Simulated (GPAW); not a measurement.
## 2H-MoTe2 monolayer: dipole along the normal against field, fitted and tested on a withheld row

System: 2H-MoTe2 monolayer, 2 Te and 1 Mo in the cell. Cell as run: a = 3.547, b = 3.547, c = 21.612 Å, angles 90.0, 90.0, 120.0°, 3 atoms. From the study “2H-MoTe2 monolayer in an electric field”.

Method: GPAW, PAW setups; layer in a repeated cell with vacuum, relaxation of atoms and in-plane cell; induced dipole against applied field (GPAW 26.7.0). Settings shared by all rows: cutoff 400 eV. The levels nearest the Fermi level on the mesh lie 1.08 eV apart, so the slab is gapped there: the smearing puts the Fermi level inside the gap, and from either face the ionisation energy is the work function plus 0.54 eV. Both are Kohn-Sham levels on the mesh, and semilocal gaps are too small, so the affinity tends to come out too large and the ionisation energy too small. The layer's cell and atoms come from the relaxation; spin-orbit coupling and temperature are left out.

The table, with one value held back:

```
field (V/Å)  dipole along the normal (e·Å)
       -0.2                        -0.0758
       -0.1                        -0.0379
      -0.05                        -0.0189
          0                        -0.0009
       0.05                         0.0189
        0.1                              ?
        0.2                         0.0758
        0.3                         0.1137
```

Q: What dipole along the normal should the row at field = 0.1 V/Å hold? Fit a suitable law to the other rows.

**Law.** In a weak field the induced dipole is proportional to the field, so the points should lie on a straight line whose intercept is the permanent dipole. In symbols, p = c0 + c1 F, with dipole along the normal in e·Å.

**Fit.** Least squares on 7 rows: the means are 0.0285714 for F and 0.0107 for the value; the sums about the means are Sxx = 0.179286 and Sxy = 0.06797. So c1 = Sxy/Sxx = 0.379116 and c0 = 0.0107 − c1 × 0.0285714 = -1.3187e-4.

```
field (V/Å)  computed       fit  computed − fit
       -0.2   -0.0758  -0.07596         0.00016
       -0.1   -0.0379  -0.03804         0.00014
      -0.05   -0.0189  -0.01909         0.00019
          0   -0.0009  -0.00013        -0.00077
       0.05    0.0189   0.01882         0.00008
        0.2    0.0758   0.07569         0.00011
        0.3    0.1137   0.11360         0.00010
```

The slope, 0.379 e Å²/V, is the response of the cell; times 14.40 eV Å it is a polarisability volume α of 5.46 Å³. Over the cell's area of 10.89 Å², 4πα/A = 6.3 Å, which in a slab model is d (1 − 1/ε).

**Prediction.** At field = 0.1 V/Å the law predicts 0.03778 e·Å. The computed value is 0.0379 e·Å, 0.00012 above the prediction (0.3 % of it). The row lies between fitted rows, so this is an interpolation. The miss is smaller than the rms residual of the fit, 0.00032.

Wall times in the study that this comes from, which may hold more runs than are used here (GPAW, whole script, PBE, Te2Mo, 3 atoms, k-mesh 9×9, cutoff 400 eV): 8 runs, 19 to 67 s each, on 1 thread of Arm Neoverse V2, shared host.

[Logs are printed without paths, hosts, clocks, repeated set-up lines and the standing remarks that a program may print on its own settings, such as how far it seeks lower states.]

[Hosts, paths, dates, database ids (printed as entryN), source tags and the programs' standing remarks are cut or masked in the printed files.]
